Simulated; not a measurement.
# Barriers and T(E) in SiC/Cd, part 2 of 5

Is SiC/Cd a contact for electrons or for holes? The semiconductor is SiC zinc blende(111), undoped, with its far face capped by hydrogen, and the metal is Cd hcp(0001), with SiC wurtzite(0001) between them (whole bilayers). After relaxation the nearest pair at the metal is Cd–Si at 3.09 Å, at a slant. The common net has a side of 3.09 Å, which strains the semiconductor by -0.2 %, the layer between by +0.0 % and the metal by +2.0 %, against typed lattice constants near PBE's. The first steps treat the bulk crystals alone.

PBE DFT, plane waves, PAW files (the session's first sound run).

So far: The structure; The strained electrode, 6 atoms, electrode SiC zinc blende(111).

## (3) The strained electrode, 2 atoms, electrode Cd hcp(0001)

System of this step: Cd. It takes space group P6_3/mmc (No. 194, hexagonal). The conventional cell has a = 3.090 Å, b = 3.090 Å, c = 5.621 Å, α = 90.00°, β = 90.00°, γ = 120.00°. Nearest to Cd lie 12 Cd at 3.09 to 3.33 Å.

The electrode is held to the junction's net and relaxed along the normal; its spacing is used for the ideal lead layers.

The input, input.yaml:

```yaml
crystal:
  lattice:
    - [3.09, 0.0, 0.0]
    - [-1.545, 2.6760184977, 0.0]
    - [0.0, 0.0, 5.620990099]
  atoms:
    - { symbol: Cd, position: [0.0, 0.0, 0.0] }
    - { symbol: Cd, position: [0.3333333333, 0.6666666667, 0.5] }
kpoints:
  mp_grid: { grid: [12, 12, 6] }
scf:
  occupations: { method: fermi_dirac, width: 0.1 }
  max_iter: 150
hamiltonian:
  xc: pbe
relax:
  f_tol: 0.01
  max_steps: 40
  cell: { fix: [a, b, angles] }
```

Command:

```sh
$ dft run input.yaml --threads 4 --pin off --max-ram 16384MiB --backend cpu --events-out ev --progress --plain --runs-dir out
```

Numbers of over 12 decimals in the logs are rounded to 6 here.

The log of the run:

```text
[...]
Crystal: 2 atoms, lattice volume = 46.479 Å³
Basis set: ecut = 420 eV, 907 PW (Γ), exchange–correlation on 48×48×80 points (8 copies of the dense FFT grid, shifted against one another)
Bands: 24, of which v1, the nominal top of the filled ones, is band 20 counted from 1 (19 counted from 0)
Symmetry: 24 space group operations
[...]
k-points: 76 of 864
[...]
SCF iter   1: F=—  HF=-16508.896795 eV  |F-HF|=—  |Δ(HF+E_count)|=         —  Δρ=6.14e-4  dr2=1.19e-4  ethr=1.77e-3  ⟨swp⟩=5.5  Hψ=6983  notcnv=0
[...]
SCF iter   6: F=-16508.897400 eV  HF=-16508.897400 eV  |F-HF|=2.18e-11  |Δ(HF+E_count)|=   4.05e-8  Δρ=2.68e-6  dr2=2.79e-9  ethr=1.03e-10  ⟨swp⟩=2.0  Hψ=5678  notcnv=0
SCF 1 converged in 6 iterations: F = -16508.897400 eV  dr2 = 2.79e-9
[...]
relax step   1: F+E_penalty+E_count = -16508.89740034 eV  Δ(F+E_penalty+E_count) = +0.000e0 eV  max|allowed force component| = 9.252e-17 eV/Å  Δτ_max = 0.0000 Å  P = -0.707 GPa  Ω = 46.479 Å³  fix = [a, b, alpha, beta, gamma]  reactions: a -1.443, b -1.443 GPa  (6 SCF iters, dr2 threshold 1.00e-7 eV, accepted)
Crystal: 2 atoms, lattice volume = 46.836 Å³
Basis set: ecut = 420 eV, 919 PW (Γ), exchange–correlation on 48×48×80 points (8 copies of the dense FFT grid, shifted against one another)
[...]
SCF iter   4: F=-16508.898809 eV  HF=-16508.898809 eV  |F-HF|=3.74e-8  |Δ(HF+E_count)|=   1.82e-7  Δρ=1.42e-5  dr2=9.88e-8  ethr=5.00e-10  ⟨swp⟩=2.5  Hψ=6511  notcnv=0
SCF 2 converged in 4 iterations: F = -16508.898809 eV  dr2 = 9.88e-8
relax step   2: F+E_penalty+E_count = -16508.89880934 eV  Δ(F+E_penalty+E_count) = -1.409e-3 eV  max|allowed force component| = 5.551e-17 eV/Å  Δτ_max = 0.0000 Å  P = -0.973 GPa  Ω = 46.836 Å³  energy of the carried Pulay correction = -1.324e-4 eV  fix = [a, b, alpha, beta, gamma]  reactions: a -1.763, b -1.763 GPa  (4 SCF iters, dr2 threshold 2.00e-7 eV, accepted)
Crystal: 2 atoms, lattice volume = 48.198 Å³
Basis set: ecut = 420 eV, 931 PW (Γ), exchange–correlation on 48×48×80 points (8 copies of the dense FFT grid, shifted against one another)
[...]
SCF iter   5: F=-16508.899101 eV  HF=-16508.899101 eV  |F-HF|=2.92e-9  |Δ(HF+E_count)|=   1.45e-7  Δρ=1.27e-5  dr2=5.43e-8  ethr=5.00e-10  ⟨swp⟩=4.0  Hψ=6126  notcnv=0
SCF 3 converged in 5 iterations: F = -16508.899101 eV  dr2 = 5.43e-8
relax step   3: F+E_penalty+E_count = -16508.89910063 eV  Δ(F+E_penalty+E_count) = -2.913e-4 eV  max|allowed force component| = 7.401e-17 eV/Å  Δτ_max = 0.0000 Å  P = -1.860 GPa  Ω = 48.198 Å³  energy of the carried Pulay correction = -6.237e-4 eV  fix = [a, b, alpha, beta, gamma]  reactions: a -2.546, b -2.546 GPa  (5 SCF iters, dr2 threshold 2.00e-7 eV, accepted)
[...]
relax step   4: F+E_penalty+E_count = -16508.90008599 eV  Δ(F+E_penalty+E_count) = -9.854e-4 eV  max|allowed force component| = 1.850e-16 eV/Å  Δτ_max = 0.0000 Å  P = -1.583 GPa  Ω = 47.738 Å³  energy of the carried Pulay correction = -4.603e-4 eV  fix = [a, b, alpha, beta, gamma]  reactions: a -2.332, b -2.332 GPa  (4 SCF iters, dr2 threshold 2.00e-7 eV, accepted)
[...]
relax step   5: F+E_penalty+E_count = -16508.90014542 eV  Δ(F+E_penalty+E_count) = -5.943e-5 eV  max|allowed force component| = 9.252e-17 eV/Å  Δτ_max = 0.0000 Å  P = -1.523 GPa  Ω = 47.643 Å³  energy of the carried Pulay correction = -4.259e-4 eV  fix = [a, b, alpha, beta, gamma]  reactions: a -2.284, b -2.284 GPa  (4 SCF iters, dr2 threshold 1.77e-8 eV, accepted)
[...]
SCF iter   5: F=-16508.900546 eV  HF=-16508.900546 eV  |F-HF|=0.00e0  |Δ(HF+E_count)|=  1.09e-10  Δρ=1.23e-7  dr2=9.62e-12  ethr=1.00e-12  ⟨swp⟩=5.0  Hψ=7617  notcnv=0
SCF 6 converged in 5 iterations: F = -16508.900546 eV  dr2 = 9.62e-12
relax step   6: F+E_penalty+E_count = -16508.90054609 eV  Δ(F+E_penalty+E_count) = -4.007e-4 eV  max|allowed force component| = 9.252e-17 eV/Å  Δτ_max = 0.0000 Å  P = -1.527 GPa  Ω = 47.643 Å³  fix = [a, b, alpha, beta, gamma]  reactions: a -2.287, b -2.287 GPa  stress off target by 8.63e-3 GPa on what of the cell is left free  SCF on the basis re-selected at this cell (its energy is not comparable with the rows above)  (5 SCF iters)
basis re-selected at this cell: Δ(F+E_penalty+E_count) = -4.007e-4 eV, ΔP = -0.005 GPa vs the last step (what re-selecting the basis moved, of the pressure what is left beyond the Pulay correction that the steps carried, after the strain that the cell walked since its last selection, with what the two solves' SCF thresholds leave and, on support functions, any second-order correction that the steps lacked; it is no m [...]
SCF converged after 5 iterations
Free energy (F): -16508.900546 eV
[...]
Internal energy: -16508.875744 eV  (E = F + TS)
E sigma→0 (E₀):  -16508.888145 eV
Entropy (-TS):   -0.024803 eV (-12.401 meV/atom)
Fermi energy:    12.976783 eV
[...]
--- Stress (GPa, compression-positive) ---
       -2.286607       0.000000       0.000000
        0.000000      -2.286607       0.000000
        0.000000       0.000000      -0.008628
  P = ⅓ Tr σ = -1.5273 GPa (-15.273 kbar)
--- Relaxed structure (5 steps of the walk, 5 accepted, 1 SCFs on fresh bases) ---
[...]
cell:  # Å, volume = 47.6426 Å³
    - [3.090000, 0, 0.0]
    - [-1.545000, 2.676018, 0.0]
    - [0.0, 0.0, 5.761663]
  atoms:
    - { symbol: Cd, position: [9.251858539620035e-18, -5.088522196306339e-17, 0.0] }
    - { symbol: Cd, position: [0.333333, 0.666667, 0.5] }
```

The job ended after 3.9 s (4 threads of Arm Neoverse V2, shared host; peak memory 0.38 GiB; 14 s of CPU time).

Step by step:

```
step  energy less that of the first step (eV)  largest force component (eV/Å)  pressure (GPa)  volume (Å³)
   1                                   0.0000                          0.0000           -0.71        46.48
   2                                  -0.0014                          0.0000           -0.97        46.84
   3                                  -0.0017                          0.0000           -1.86        48.20
   4                                  -0.0027                          0.0000           -1.58        47.74
   5                                  -0.0027                          0.0000           -1.52        47.64
  6*                                  -0.0031                          0.0000           -1.53        47.64
```

Relaxation steps marked * repeat the geometry before them on a plane-wave basis chosen anew for their cell, so energy and pressure can jump there.

The run keeps the 24 symmetry operations that it works with, so distortions that break them were not tested.

```
conventional cell, symmetrised  before  after  change
                         a (Å)   3.090  3.090  +0.0 %
                         b (Å)   3.090  3.090  +0.0 %
                         c (Å)   5.621  5.762  +2.5 %
              volume (Å³/atom)   23.24  23.82  +2.5 %
```

Final coordinates:

```xyz
2
Lattice="3.0900 0.0000 0.0000 -1.5450 2.6760 0.0000 0.0000 0.0000 5.7617" Properties=species:S:1:pos:R:3 pbc="T T T"
Cd    0.0000    0.0000    0.0000
Cd    0.0000    1.7840    2.8808
```

Numbers from this step:

| Quantity | Value |
| --- | --- |
| free energy | -16508.9005 eV |
| Fermi energy | 12.98 eV |
| pressure | -1.527 GPa |

The cell grew by 2.5 % in volume.

## (4) Relaxing the interfaces

System of this step: SiC/Cd. The cell holds 20 atoms: 7 C, 7 Si, 5 Cd and 1 H. Its edges and angles: a = 3.090 Å, b = 3.090 Å, c = 44.981 Å, α = 90.0°, β = 90.0°, γ = 120.0°. Vacuum lies along c.

The bonds at the contact set its dipole, and with it the barrier heights, so the interface is relaxed first in a short slab. The dipole correction removes the field between the unlike outer faces.

The input, input.yaml:

```yaml
crystal:
  lattice:
    - [3.09, 0.0, 0.0]
    - [-1.545, 2.6760184977, 0.0]
    - [0.0, 0.0, 44.9809183588]
  atoms:
    - { symbol: C, position: [0.0, 0.0, 0.177853194] }
    - { symbol: Si, position: [0.33333333, 0.66666667, 0.1919306523] }
    - { symbol: C, position: [0.33333333, 0.66666667, 0.234163027] }
    - { symbol: Si, position: [0.66666667, 0.33333333, 0.2482404852] }
    - { symbol: C, position: [0.66666667, 0.33333333, 0.29047286] }
    - { symbol: Si, position: [0.0, 0.0, 0.3045503182] }
    - { symbol: C, position: [0.0, 0.0, 0.3472350848] }
    - { symbol: Si, position: [0.33333333, 0.66666667, 0.3610989636] }
    - { symbol: C, position: [0.33333333, 0.66666667, 0.4035923156] }
    - { symbol: Si, position: [0.0, 0.0, 0.4174561944] }
    - { symbol: C, position: [0.0, 0.0, 0.4599495465] }
    - { symbol: Si, position: [0.33333333, 0.66666667, 0.4738134253] }
    - { symbol: C, position: [0.33333333, 0.66666667, 0.5163067773] }
    - { symbol: Si, position: [0.0, 0.0, 0.5301706561] }
    - { symbol: Cd, position: [0.33333333, 0.66666667, 0.5722190453] }
    - { symbol: Cd, position: [0.66666667, 0.33333333, 0.6347009855] }
    - { symbol: Cd, position: [0.33333333, 0.66666667, 0.6971829256] }
    - { symbol: Cd, position: [0.66666667, 0.33333333, 0.7596648658] }
    - { symbol: Cd, position: [0.33333333, 0.66666667, 0.822146806] }
    - { symbol: H, position: [0.0, 0.0, 0.1533983798] }
kpoints:
  mp_grid: { grid: [8, 8, 1] }
scf:
  occupations: { method: fermi_dirac, width: 0.1 }
  max_iter: 150
hamiltonian:
  xc: pbe
efield:
  axis: 3
  dipole_correction: true
relax:
  f_tol: 0.04
  max_steps: 60
output:
  forces: true
```

The log of the run:

```text
[...]
Crystal: 20 atoms, lattice volume = 371.943 Å³
Basis set: ecut = 420 eV, 7231 PW (Γ), exchange–correlation on 48×48×640 points (8 copies of the dense FFT grid, shifted against one another)
Bands: 99, of which v1, the nominal top of the filled ones, is band 79 counted from 1 (78 counted from 0)
Symmetry: 6 space group operations
[...]
k-points: 10 of 64 (time reversal used)
[...]
SCF iter   1: F=—  HF=-47496.393760 eV  |F-HF|=—  |Δ(HF+E_count)|=         —  Δρ=3.78e-3  dr2=3.02e0  ethr=1.77e-3  p=-0.103 e·Å  D=-5.00e-2 V/Å  ΔV_dip=2.25 eV  dr2_dipole=4.97e-1  V_vac-E_F(+/−)=3.71/1.47 eV  ⟨swp⟩=9.5  Hψ=4839  notcnv=0  defer=25
efield: sawtooth ramp at fractional position 0.9378 (placed from the atoms, in the widest stretch of the axis that holds none; the zero of the levels goes with the place), width 0.1000; the density the first Hamiltonian is built on has a dipole p = -0.103 e·Å; the dipole correction subtracts the counter field D = -5.00e-2 V/Å, which shifts the + side's vacuum level by +2.25 eV against the − side's; the planar-averaged density in the ramp window peaks in size at 9.4e-5 e/Å³
[...]
SCF iter   2: F=—  HF=-47496.345016 eV  |F-HF|=—  |Δ(HF+E_count)|=   4.87e-2  Δρ=3.26e-3  dr2=5.78e-1  ethr=1.77e-3  p=-0.071 e·Å  D=-3.43e-2 V/Å  ΔV_dip=1.54 eV  dr2_dipole=4.20e-1  V_vac-E_F(+/−)=3.82/2.28 eV  ⟨swp⟩=2.2  Hψ=1227  notcnv=0  defer=68
[...]
SCF iter   7: F=-47496.309872 eV  HF=-47496.309898 eV  |F-HF|=2.52e-5  |Δ(HF+E_count)|=   1.57e-5  Δρ=3.22e-5  dr2=2.78e-5  ethr=2.55e-8  p=-0.060 e·Å  D=-2.93e-2 V/Å  ΔV_dip=1.32 eV  dr2_dipole=1.65e-7  V_vac-E_F(+/−)=3.75/2.44 eV  ⟨swp⟩=4.0  Hψ=4252  notcnv=0
WARN: efield: at this solve's end the planar-averaged density reaches 4.29e-5 e/Å³ inside the ramp window [0.9155, 0.0600] (bound 1e-5 e/Å³); the window's nearer edge stands 4.20 Å from this solve's nearest atom along the axis. Its work functions, free energy, forces, stress, dipole, levels and responses can be off, and this figure does not tell by how much. A short vacuum, a low `basis.ecutwfc` or `basis.ecutrho_ratio` and negative occupations (`scf.occupations.method`) can put density there. See the manual's quickstart, § The vacuum guard
SCF 1 converged in 7 iterations: F = -47496.309872 eV  dr2 = 2.78e-5
[...]
relax step   1: F+E_penalty+E_count = -47496.30987235 eV  Δ(F+E_penalty+E_count) = +0.000e0 eV  max|allowed force component| = 3.421e0 eV/Å  Δτ_max = 0.0000 Å  (7 SCF iters, dr2 threshold 4.00e-5 eV, accepted)
[...]
SCF iter   1: F=—  HF=-47496.913498 eV  |F-HF|=—  |Δ(HF+E_count)|=         —  Δρ=3.84e-3  dr2=2.62e-1  ethr=1.68e-4  p=-0.060 e·Å  D=-2.93e-2 V/Å  ΔV_dip=1.32 eV  dr2_dipole=6.32e-2  V_vac-E_F(+/−)=3.78/2.46 eV  ⟨swp⟩=1.2  Hψ=3696  notcnv=0  defer=62
efield: sawtooth ramp at fractional position 0.9378 (handed on by an earlier solve), width 0.1000; the density the first Hamiltonian is built on has a dipole p = -0.060 e·Å; the dipole correction subtracts the counter field D = -2.93e-2 V/Å, which shifts the + side's vacuum level by +1.32 eV against the − side's; the planar-averaged density in the ramp window peaks in size at 4.3e-5 e/Å³
[...]
SCF iter   2: F=—  HF=-47496.909645 eV  |F-HF|=—  |Δ(HF+E_count)|=   3.85e-3  Δρ=2.55e-3  dr2=6.10e-2  ethr=1.67e-4  p=-0.086 e·Å  D=-4.19e-2 V/Å  ΔV_dip=1.88 eV  dr2_dipole=3.91e-3  V_vac-E_F(+/−)=3.73/1.84 eV  ⟨swp⟩=3.2  Hψ=1585  notcnv=0  defer=62
[...]
SCF iter   6: F=-47496.892701 eV  HF=-47496.892708 eV  |F-HF|=7.25e-6  |Δ(HF+E_count)|=   1.85e-5  Δρ=3.21e-5  dr2=1.06e-5  ethr=6.37e-8  p=-0.064 e·Å  D=-3.10e-2 V/Å  ΔV_dip=1.40 eV  dr2_dipole=4.43e-7  V_vac-E_F(+/−)=3.72/2.33 eV  ⟨swp⟩=3.0  Hψ=3745  notcnv=0
[...]
SCF 2 converged in 6 iterations: F = -47496.892701 eV  dr2 = 1.06e-5
relax step   2: F+E_penalty+E_count = -47496.89270116 eV  Δ(F+E_penalty+E_count) = -5.828e-1 eV  max|allowed force component| = 1.551e0 eV/Å  Δτ_max = 0.1949 Å  (6 SCF iters, dr2 threshold 1.00e-4 eV, accepted)
SCF iter   1: F=—  HF=-47497.146500 eV  |F-HF|=—  |Δ(HF+E_count)|=         —  Δρ=3.46e-3  dr2=1.48e-1  ethr=1.87e-3  p=-0.064 e·Å  D=-3.10e-2 V/Å  ΔV_dip=1.40 eV  dr2_dipole=5.12e-2  V_vac-E_F(+/−)=3.76/2.36 eV  ⟨swp⟩=4.2  Hψ=2468  notcnv=0  defer=48
[...]
SCF iter   6: F=-47497.132096 eV  HF=-47497.132101 eV  |F-HF|=5.25e-6  |Δ(HF+E_count)|=   7.17e-6  Δρ=3.39e-5  dr2=1.03e-5  ethr=4.78e-8  p=-0.064 e·Å  D=-3.13e-2 V/Å  ΔV_dip=1.41 eV  dr2_dipole=9.87e-8  V_vac-E_F(+/−)=3.71/2.30 eV  ⟨swp⟩=5.0  Hψ=3112  notcnv=0
[...]
SCF 3 converged in 6 iterations: F = -47497.132096 eV  dr2 = 1.03e-5
[...]
relax step   3: F+E_penalty+E_count = -47497.13209592 eV  Δ(F+E_penalty+E_count) = -2.394e-1 eV  max|allowed force component| = 4.243e-1 eV/Å  Δτ_max = 0.1948 Å  (6 SCF iters, dr2 threshold 1.00e-4 eV, accepted)
[...]
relax step   4: F+E_penalty+E_count = -47497.22167995 eV  Δ(F+E_penalty+E_count) = -8.958e-2 eV  max|allowed force component| = 1.466e-1 eV/Å  Δτ_max = 0.2000 Å  (7 SCF iters, dr2 threshold 1.35e-5 eV, accepted)
[...]
relax step   5: F+E_penalty+E_count = -47497.22414771 eV  Δ(F+E_penalty+E_count) = -2.468e-3 eV  max|allowed force component| = 1.964e-1 eV/Å  Δτ_max = 0.0647 Å  (8 SCF iters, dr2 threshold 1.61e-6 eV, accepted)
[...]
relax step   6: F+E_penalty+E_count = -47497.22581955 eV  Δ(F+E_penalty+E_count) = -1.672e-3 eV  max|allowed force component| = 2.113e-2 eV/Å  Δτ_max = 0.0141 Å  (6 SCF iters, dr2 threshold 4.60e-6 eV, accepted)
[...]
SCF iter   4: F=-47497.225820 eV  HF=-47497.225820 eV  |F-HF|=3.18e-8  |Δ(HF+E_count)|=   4.28e-8  Δρ=1.29e-6  dr2=3.47e-8  ethr=6.37e-11  p=-0.065 e·Å  D=-3.17e-2 V/Å  ΔV_dip=1.43 eV  dr2_dipole=1.01e-9  V_vac-E_F(+/−)=3.81/2.38 eV  ⟨swp⟩=3.6  Hψ=3323  notcnv=0
[...]
SCF 7 converged in 4 iterations: F = -47497.225820 eV  dr2 = 3.47e-8
relax step   7: F+E_penalty+E_count = -47497.22582000 eV  Δ(F+E_penalty+E_count) = -4.504e-7 eV  max|allowed force component| = 2.130e-2 eV/Å  Δτ_max = 0.0000 Å  (4 SCF iters, accepted)
SCF converged after 4 iterations
Free energy (F): -47497.225820 eV
[...]
Internal energy: -47497.150460 eV  (E = F + TS)
E sigma→0 (E₀):  -47497.188140 eV
Entropy (-TS):   -0.075360 eV (-3.768 meV/atom)
Fermi energy:    7.674691 eV
Dipole field:    D = -0.031706 V/Å  (p = -0.065172 e·Å, saw-weighted, corrected)
Work function:   Φ+ = 3.8076 eV   Φ− = 2.3818 eV
Levels:          The Fermi level and band energies are counted from a zero that moves with the ramp; work functions are not
Vacuum region:   at the solve's end the planar-averaged density reaches 2.76e-5 e/Å³ inside the ramp window [0.9155, 0.0600] (bound 1e-5 e/Å³)
[...]
--- Forces (eV/Å), atoms counted from 1 ---
  atom   1  C      0.00000000    -0.00000000     0.00027416
  atom   2  Si    -0.00000000     0.00000000    -0.00698483
  atom   3  C      0.00000000    -0.00000000     0.01522334
  atom   4  Si     0.00000000     0.00000000    -0.01216905
  atom   5  C      0.00000000    -0.00000000     0.02129218
  atom   6  Si    -0.00000000     0.00000000    -0.01396945
  atom   7  C      0.00000000    -0.00000000     0.01478368
  atom   8  Si     0.00000000     0.00000000    -0.00411029
  atom   9  C     -0.00000000     0.00000000    -0.00531800
  atom  10  Si     0.00000000    -0.00000000     0.01013273
  atom  11  C     -0.00000000    -0.00000000    -0.01625108
  atom  12  Si     0.00000000     0.00000000     0.00432369
  atom  13  C      0.00000000     0.00000000    -0.01570163
  atom  14  Si     0.00000000    -0.00000000     0.00764380
  atom  15  Cd     0.00000000     0.00000000     0.00475983
  atom  16  Cd     0.00000000    -0.00000000     0.00140192
  atom  17  Cd     0.00000000     0.00000000    -0.00191907
  atom  18  Cd     0.00000000    -0.00000000    -0.00146973
  atom  19  Cd     0.00000000     0.00000000     0.00090824
  atom  20  H      0.00000000     0.00000000    -0.00293064
  max |Σ_I F_I| component: 8.02e-5 eV/Å
--- Relaxed structure (7 steps of the walk, 7 accepted, 0 SCFs on fresh bases) ---
  F+E_penalty+E_count = -47497.22582000 eV   max|allowed force component| = 2.130e-2 eV/Å
  atoms:
    - { symbol: C, position: [-8.326672674348916e-17, 5.227300072898145e-17, 0.177500] }
    - { symbol: Si, position: [0.333333, 0.666667, 0.190785] }
    - { symbol: C, position: [0.333333, 0.666667, 0.232903] }
    - { symbol: Si, position: [0.666667, 0.333333, 0.247007] }
    - { symbol: C, position: [0.666667, 0.333333, 0.289160] }
    - { symbol: Si, position: [-8.326672674348916e-17, 5.227300072898145e-17, 0.303217] }
    - { symbol: C, position: [-8.326672674348916e-17, 5.227300072898145e-17, 0.345400] }
    - { symbol: Si, position: [0.333333, 0.666667, 0.359540] }
    - { symbol: C, position: [0.333333, 0.666667, 0.401875] }
    - { symbol: Si, position: [-8.326672674348916e-17, 5.227300072898145e-17, 0.415989] }
    - { symbol: C, position: [-8.326672674348916e-17, 5.227300072898145e-17, 0.458340] }
    - { symbol: Si, position: [0.333333, 0.666667, 0.472445] }
    - { symbol: C, position: [0.333333, 0.666667, 0.514995] }
    - { symbol: Si, position: [-8.326672674348916e-17, 5.227300072898145e-17, 0.529612] }
    - { symbol: Cd, position: [0.333333, 0.666667, 0.585729] }
    - { symbol: Cd, position: [0.666667, 0.333333, 0.642809] }
    - { symbol: Cd, position: [0.333333, 0.666667, 0.699638] }
    - { symbol: Cd, position: [0.666667, 0.333333, 0.757372] }
    - { symbol: Cd, position: [0.333333, 0.666667, 0.818913] }
    - { symbol: H, position: [-8.326672674348916e-17, 5.227300072898145e-17, 0.152917] }
```

It took 43 s on 4 threads; peak memory 1.1 GiB.

The steps of the relaxation:

```
step  energy less that of the first step (eV)  largest force component (eV/Å)
   1                                   0.0000                          3.4206
   2                                  -0.5828                          1.5515
   3                                  -0.8222                          0.4243
   4                                  -0.9118                          0.1466
   5                                  -0.9143                          0.1964
   6                                  -0.9159                          0.0211
   7                                  -0.9159                          0.0213
```

Forces are held to the 6 operations that the run works with; a distortion that breaks them can't arise in this run.

The atoms that moved most (Å):

```
atom     dx     dy      dz  length
Cd15  0.000  0.000   0.608   0.608
Cd16  0.000  0.000   0.365   0.365
Cd19  0.000  0.000  -0.145   0.145
Cd17  0.000  0.000   0.110   0.110
Cd18  0.000  0.000  -0.103   0.103
  C7  0.000  0.000  -0.083   0.083
  C9  0.000  0.000  -0.077   0.077
 C11  0.000  0.000  -0.072   0.072
```

This step gave:

```yaml
free_energy: -47497.2258 eV
fermi_energy: 7.675 eV
```

The largest force component on a free atom ends at 0.021 eV/Å. At one or more of this run's solves the program warned of density in the dipole ramp over its bound, where dipole, forces and levels can be off.

[end of part 2 of 5]

[Logs are printed without paths, hosts, clocks, repeated set-up lines and the standing remarks that a program may print on its own settings, such as how far it seeks lower states.]

[Hosts, paths, dates, database ids (printed as entryN), source tags and the programs' standing remarks are cut or masked in the printed files.]
